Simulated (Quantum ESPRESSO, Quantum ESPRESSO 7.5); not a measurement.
# CaF2, fluorite type, strained in the (001) plane: a series in biaxial strain in the plane

What law, if any, do the results for CaF2, fluorite type, strained in the (001) plane follow against biaxial strain in the plane?

Main program and level: Quantum ESPRESSO 7.5; plane-wave DFT, PBE, GBRV ultrasoft pseudopotentials.

**1. Starting point**

Symmetry: Fm-3m, No. 225, cubic system. The conventional cell has a = 5.500 Å, b = 5.500 Å, c = 5.500 Å, α = 90.00°, β = 90.00°, γ = 90.00°. Nearest to Ca lie 8 F at 2.38 Å. F has 4 Ca at 2.38 Å nearest. Farther neighbours and most contacts between anions are not listed.

Set-up: The cubic cell is relaxed first; each member is held at its strain in the plane while the axis along [001] relaxes. pwcond (ikind = 0) gives the complex bands along [001] at three points across. Fixed occupations.

Members -2, -1, 0, 1 and 2 took the same steps and show in the table alone.

**2. Variable-cell relaxation of the reference**

The bulk crystal is relaxed in cell and atoms; the members are built on its lattice constants.

File ref.vc.in:

```
&control
  prefix = 'ref.vc'
  outdir = './out'
  pseudo_dir = './pseudo'
  nstep = 40
  forc_conv_thr = 0.001
  calculation = 'vc-relax'
/
&system
  ibrav = 0
  nat = 6
  ntyp = 2
  ecutwfc = 50
  ecutrho = 250
  occupations = 'fixed'
/
&electrons
  conv_thr = 1e-10
  mixing_beta = 0.6
  electron_maxstep = 120
/
&ions
/
&cell
  press_conv_thr = 0.2
/
ATOMIC_SPECIES
  Ca  40.0780  ca_pbe_v1.uspp.F.UPF
  F   18.9984  f_pbe_v1.4.uspp.F.UPF
CELL_PARAMETERS angstrom
  3.88908729652601 0.00000000000000 0.00000000000000
  0.00000000000000 3.88908729652601 0.00000000000000
  0.00000000000000 0.00000000000000 5.50000000000000
ATOMIC_POSITIONS crystal
  Ca  0.000000000000 0.000000000000 0.000000000000
  F   0.500000000000 0.000000000000 0.250000000000
  F   0.000000000000 0.500000000000 0.250000000000
  Ca  0.500000000000 0.500000000000 0.500000000000
  F   0.500000000000 0.000000000000 0.750000000000
  F   0.000000000000 0.500000000000 0.750000000000
K_POINTS automatic
  6 6 6 0 0 0
```

Command:

```console
$ OMP_NUM_THREADS=1 mpirun -n 4 pw.x -nk 4 -in ref.vc.in > ref.vc.out
```

What it wrote:

```text
Program PWSCF v.7.5 starts
[citation notice left out]

     Parallel version (MPI & OpenMP), running on       4 processor cores
     Number of MPI processes:                 4
     Threads/MPI process:                     1

     MPI processes distributed on     1 nodes
[...]
Current dimensions of program PWSCF are:
     Max number of different atomic species (ntypx) = 10
     Max number of k-points (npk) =  40000
     Max angular momentum in pseudopotentials (lmaxx) =  4
     Found identity + ( -0.5000 -0.5000 -0.5000) symmetry
     This is a supercell, fractional translations are disabled
     Message from routine setup:
     using ibrav=0 with symmetry is DISCOURAGED, use correct ibrav instead

     K-points division:     npool     =       4
     Subspace diagonalization in iterative solution of the eigenvalue problem:
     a serial algorithm will be used

     G-vector sticks info
     --------------------
     sticks:   dense  smooth     PW     G-vecs:    dense   smooth      PW
     Sum        1085     861    261                37553    26867    4429

     Using Slab Decomposition

     bravais-lattice index     =            0
     lattice parameter (alat)  =       7.3493  a.u.
     unit-cell volume          =     561.3771 (a.u.)^3
     number of atoms/cell      =            6
     number of atomic types    =            2
     number of electrons       =        48.00
     number of Kohn-Sham states=           24
     kinetic-energy cutoff     =      50.0000  Ry
     charge density cutoff     =     250.0000  Ry
     scf convergence threshold =      1.0E-10
     mixing beta               =       0.6000
     number of iterations used =            8  plain     mixing
     energy convergence thresh.=      1.0E-04
     force convergence thresh. =      1.0E-03
     press convergence thresh. =      2.0E-01
     Exchange-correlation=  SLA  PW   PBX  PBC
                           (   1   4   3   4   0   0   0)
     nstep                     =           40

     celldm(1)=   7.349310  celldm(2)=   0.000000  celldm(3)=   0.000000
     celldm(4)=   0.000000  celldm(5)=   0.000000  celldm(6)=   0.000000

     crystal axes: (cart. coord. in units of alat)
               a(1) = (   1.000000   0.000000   0.000000 )
               a(2) = (   0.000000   1.000000   0.000000 )
               a(3) = (   0.000000   0.000000   1.414214 )

     reciprocal axes: (cart. coord. in units 2 pi/alat)
               b(1) = (  1.000000  0.000000  0.000000 )
               b(2) = (  0.000000  1.000000  0.000000 )
               b(3) = (  0.000000  0.000000  0.707107 )

     PseudoPot. # 1 for Ca read from file:
     ./pseudo/ca_pbe_v1.uspp.F.UPF
     Pseudo is Ultrasoft + core correction, Zval = 10.0
     Generated by new atomic code, or converted to UPF format
     Using radial grid of  845 points,  6 beta functions with:
                l(1) =   0
                l(2) =   0
                l(3) =   1
                l(4) =   1
                l(5) =   2
                l(6) =   2
     Q(r) pseudized with  8 coefficients,  rinner =    1.500   1.500   1.500
                                                       1.500   1.500

     PseudoPot. # 2 for F  read from file:
     ./pseudo/f_pbe_v1.4.uspp.F.UPF
     Pseudo is Ultrasoft, Zval =  7.0
     Generated by new atomic code, or converted to UPF format
     Using radial grid of  799 points,  4 beta functions with:
                l(1) =   0
                l(2) =   0
                l(3) =   1
                l(4) =   1
     Q(r) pseudized with  8 coefficients,  rinner =    0.950   0.950   0.950

     atomic species   valence    mass     pseudopotential
     Ca               10.00    40.07800     Ca( 1.00)
     F                 7.00    18.99840     F ( 1.00)

     16 Sym. Ops., with inversion, found

   Cartesian axes

     site n.     atom                  positions (alat units)
         1        Ca     tau(   1) = (   0.0000000   0.0000000   0.0000000  )
         2        F      tau(   2) = (   0.5000000   0.0000000   0.3535534  )
         3        F      tau(   3) = (   0.0000000   0.5000000   0.3535534  )
         4        Ca     tau(   4) = (   0.5000000   0.5000000   0.7071068  )
         5        F      tau(   5) = (   0.5000000   0.0000000   1.0606602  )
         6        F      tau(   6) = (   0.0000000   0.5000000   1.0606602  )

     number of k points=    40
                       cart. coord. in units 2pi/alat
        k(    1) = (   0.0000000   0.0000000   0.0000000), wk =   0.0092593
        k(    2) = (   0.0000000   0.0000000   0.1178511), wk =   0.0185185
        k(    3) = (   0.0000000   0.0000000   0.2357023), wk =   0.0185185
        k(    4) = (   0.0000000   0.0000000  -0.3535534), wk =   0.0092593
        k(    5) = (   0.0000000   0.1666667   0.0000000), wk =   0.0370370
        k(    6) = (   0.0000000   0.1666667   0.1178511), wk =   0.0740741
        k(    7) = (   0.0000000   0.1666667   0.2357023), wk =   0.0740741
        k(    8) = (   0.0000000   0.1666667  -0.3535534), wk =   0.0370370
        k(    9) = (   0.0000000   0.3333333   0.0000000), wk =   0.0370370
        k(   10) = (   0.0000000   0.3333333   0.1178511), wk =   0.0740741
[...]
k(   40) = (  -0.5000000  -0.5000000  -0.3535534), wk =   0.0092593

     Dense  grid:    37553 G-vectors     FFT dimensions: (  40,  40,  54)

     Smooth grid:    26867 G-vectors     FFT dimensions: (  36,  36,  48)

     Estimated max dynamical RAM per process >      73.68 MB

     Estimated total dynamical RAM >     267.21 MB

     Initial potential from superposition of free atoms

     starting charge      47.9891, renormalised to      48.0000
     Starting wfcs are   36 randomized atomic wfcs

     total cpu time spent up to now is        1.3 secs

     per-process dynamical memory:    46.6 Mb

     Self-consistent Calculation

     iteration #  1     ecut=    50.00 Ry     beta= 0.60
     Davidson diagonalization with overlap
     ethr =  1.00E-02,  avg # of iterations =  1.0

     total cpu time spent up to now is        2.3 secs

     total energy              =    -345.14357219 Ry
     estimated scf accuracy    <       0.69848689 Ry

     iteration #  2     ecut=    50.00 Ry     beta= 0.60
[...]
total energy              =    -345.35403350 Ry
     estimated scf accuracy    <       0.35421390 Ry

     iteration #  3     ecut=    50.00 Ry     beta= 0.60
[...]
total energy              =    -345.41696983 Ry
     estimated scf accuracy    <       0.00642328 Ry

[...]
Self-consistent Calculation

     iteration #  1     ecut=    50.00 Ry     beta= 0.60
     Davidson diagonalization with overlap
     ethr =  1.00E-06,  avg # of iterations =  2.0

     Threshold (ethr) on eigenvalues was too large:
     Diagonalizing with lowered threshold

     Davidson diagonalization with overlap
     ethr =  5.90E-10,  avg # of iterations =  4.9

     total cpu time spent up to now is       36.7 secs

     total energy              =    -345.41973163 Ry
     estimated scf accuracy    <       0.00000080 Ry

[...]
iteration #  6     ecut=    50.00 Ry     beta= 0.60
[...]
End of self-consistent calculation

[...]
highest occupied level (ev):     3.1316

!    total energy              =    -345.41973195 Ry
     estimated scf accuracy    <          8.2E-13 Ry

     The total energy is the sum of the following terms:
     one-electron contribution =    -139.67578768 Ry
     hartree contribution      =      94.04924715 Ry
     xc contribution           =     -61.68055109 Ry
     ewald contribution        =    -238.11264033 Ry

     convergence has been achieved in   6 iterations

     Forces acting on atoms (cartesian axes, Ry/au):

     atom    1 type  1   force =     0.00000000    0.00000000    0.00000000
     atom    2 type  2   force =     0.00000000    0.00000000   -0.00000000
     atom    3 type  2   force =     0.00000000    0.00000000   -0.00000000
     atom    4 type  1   force =     0.00000000    0.00000000    0.00000000
     atom    5 type  2   force =     0.00000000    0.00000000    0.00000000
     atom    6 type  2   force =     0.00000000    0.00000000    0.00000000

     Total force =     0.000000     Total SCF correction =     0.000000
     SCF correction compared to forces is large: reduce conv_thr to get better values

     Computing stress (Cartesian axis) and pressure

          total   stress  (Ry/bohr**3)                   (kbar)     P=        0.60
   0.00000408   0.00000000   0.00000000            0.60        0.00        0.00
   0.00000000   0.00000408   0.00000000            0.00        0.60        0.00
   0.00000000   0.00000000   0.00000407            0.00        0.00        0.60

     Energy error            =      1.2E-05 Ry
     Gradient error          =      2.7E-09 Ry/Bohr
     Cell gradient error     =      6.0E-01 kbar

     number of scf cycles    =   3
     number of bfgs steps    =   2

     enthalpy           old  =    -345.4197197351 Ry
     enthalpy           new  =    -345.4197319452 Ry

     CASE: enthalpy          _new < enthalpy          _old

     new trust radius        =       0.0012197590 bohr
     new conv_thr            =            1.0E-12 Ry

     new unit-cell volume =    564.16588 a.u.^3 (    83.60076 Ang^3 )
     density =      3.10156 g/cm^3

CELL_PARAMETERS (angstrom)
   3.895517635   0.000000000   0.000000000
   0.000000000   3.895517635   0.000000000
   0.000000000   0.000000000   5.509089953

ATOMIC_POSITIONS (crystal)
Ca               0.0000000000        0.0000000000        0.0000000000
F                0.5000000000        0.0000000000        0.2500000004
F                0.0000000000        0.5000000000        0.2500000004
Ca               0.5000000000        0.5000000000        0.5000000000
F                0.5000000000        0.0000000000        0.7499999996
F                0.0000000000        0.5000000000        0.7499999996

[...]
NEW-OLD atomic charge density approx. for the potential
     New effective cutoffs (rho, wfc):  249.15   49.83

     total cpu time spent up to now is       44.9 secs

     per-process dynamical memory:    85.3 Mb

[...]
!    total energy              =    -345.41973283 Ry
[...]
Total force =     0.000000     Total SCF correction =     0.000000
[...]
Self-consistent Calculation

     iteration #  1     ecut=    50.00 Ry     beta= 0.60
     Davidson diagonalization with overlap
     ethr =  1.00E-06,  avg # of iterations =  5.0

     total cpu time spent up to now is       58.9 secs

     total energy              =    -345.16427734 Ry
     estimated scf accuracy    <       0.67459587 Ry

[...]
iteration # 15     ecut=    50.00 Ry     beta= 0.60
[...]
End of self-consistent calculation

          k = 0.0000 0.0000 0.0000 (  3379 PWs)   bands (ev):

   -33.0475 -33.0094 -17.0590 -16.7421 -16.2950 -16.0117 -14.0727 -14.0727
   -13.9806 -13.9806 -13.9806 -13.3483   0.5098   1.0991   1.0991   1.0991
     1.5131   1.5131   2.7782   2.7782   2.8730   2.8730   2.8730   3.1244

          k = 0.0000 0.0000 0.1177 (  3379 PWs)   bands (ev):

   -33.0450 -33.0120 -17.0409 -16.7673 -16.2767 -16.0314 -14.0665 -14.0665
   -13.9868 -13.9868 -13.9356 -13.3889   0.6410   1.1179   1.1179   1.2163
     1.4729   1.4729   2.6730   2.7993   2.7993   2.8777   2.8777   2.9632

          k = 0.0000 0.0000 0.2353 (  3380 PWs)   bands (ev):

   -33.0380 -33.0190 -16.9896 -16.8326 -16.2263 -16.0847 -14.0498 -14.0498
   -14.0037 -14.0037 -13.8151 -13.5006   1.0130   1.1743   1.1743   1.3755
     1.3755   1.5467   2.1706   2.5475   2.8426   2.8426   2.8840   2.8840

          k = 0.0000 0.0000-0.3530 (  3400 PWs)   bands (ev):

   -33.0285 -33.0285 -16.9145 -16.9145 -16.1562 -16.1562 -14.0268 -14.0268
   -14.0268 -14.0268 -13.6557 -13.6557   1.2651   1.2651   1.2651   1.2651
     1.5609   1.5609   2.0264   2.0264   2.8752   2.8752   2.8752   2.8752

          k = 0.0000 0.1664 0.0000 (  3385 PWs)   bands (ev):

   -33.0426 -33.0096 -16.9782 -16.7870 -16.4199 -16.0550 -14.0643 -13.9874
   -13.9846 -13.9627 -13.9051 -13.4217   0.6310   1.1312   1.2015   1.2643
     1.4699   1.5771   2.6240   2.6545   2.7441   2.7468   2.8826   3.0841

          k = 0.0000 0.1664 0.1177 (  3370 PWs)   bands (ev):

   -33.0404 -33.0118 -16.9683 -16.8030 -16.3956 -16.0794 -14.0590 -13.9899
   -13.9899 -13.9638 -13.8670 -13.4533   0.7546   1.2153   1.2153   1.3014
     1.4504   1.5358   2.5835   2.6794   2.7469   2.7544   2.7544   2.9308

[...]
highest occupied level (ev):     3.1244

!    total energy              =    -345.41973818 Ry
     estimated scf accuracy    <          1.0E-14 Ry

     The total energy is the sum of the following terms:
     one-electron contribution =    -139.77175449 Ry
     hartree contribution      =      94.08247856 Ry
     xc contribution           =     -61.67895284 Ry
     ewald contribution        =    -238.05150940 Ry

     convergence has been achieved in  15 iterations

     Forces acting on atoms (cartesian axes, Ry/au):

     atom    1 type  1   force =     0.00000000    0.00000000    0.00000000
     atom    2 type  2   force =     0.00000000    0.00000000   -0.00000000
     atom    3 type  2   force =     0.00000000    0.00000000   -0.00000000
     atom    4 type  1   force =     0.00000000    0.00000000    0.00000000
     atom    5 type  2   force =     0.00000000    0.00000000    0.00000000
     atom    6 type  2   force =     0.00000000    0.00000000    0.00000000

     Total force =     0.000000     Total SCF correction =     0.000000
     SCF correction compared to forces is large: reduce conv_thr to get better values

     Computing stress (Cartesian axis) and pressure

          total   stress  (Ry/bohr**3)                   (kbar)     P=       -0.00
  -0.00000002   0.00000000   0.00000000           -0.00        0.00        0.00
   0.00000000  -0.00000002   0.00000000            0.00       -0.00        0.00
   0.00000000   0.00000000  -0.00000003            0.00        0.00       -0.00

[...]
=------------------------------------------------------------------------------=
   JOB DONE.
=------------------------------------------------------------------------------=
```

It took 79 s on 4 MPI ranks of Arm Neoverse V1, shared host; peak memory 0.43 GiB; 5.3 min of CPU time.

Step by step:

```
step  energy less that of the first step (eV)  largest force (eV/Å)  volume (Å³)
   1                                   0.0000                0.0000        83.19
   2                                  -0.0003                0.0000        83.35
   3                                  -0.0005                0.0000        83.54
   4                                  -0.0005                0.0000        83.60
   5                                  -0.0006                0.0000        83.60
```

```csv
"conventional cell, symmetrised",before,after,change
a (Å),5.500,5.509,+0.2 %
b (Å),5.500,5.509,+0.2 %
c (Å),5.500,5.509,+0.2 %
volume (Å³/atom),13.86,13.93,+0.5 %
```

 The last row is no step: it is a fresh SCF in the final cell with a new plane-wave basis, -0 meV from the row before.

Numbers from this step:

```
free energy                    : -4699.6750 eV
valence top, on the run's zero : 3.124 eV
```

(Part 1 of 6 ends here.)

[Logs are printed without paths, hosts, clocks, repeated set-up lines and the standing remarks that a program may print on its own settings, such as how far it seeks lower states.]

[Hosts, paths, dates, database ids (printed as entryN), source tags and the programs' standing remarks are cut or masked in the printed files.]

[Maps of the electrostatic potential energy from the unnamed code leave out the sawtooth potential of an applied field or a dipole correction, so their vacuum need not be flat; planar profiles and work functions include it.]
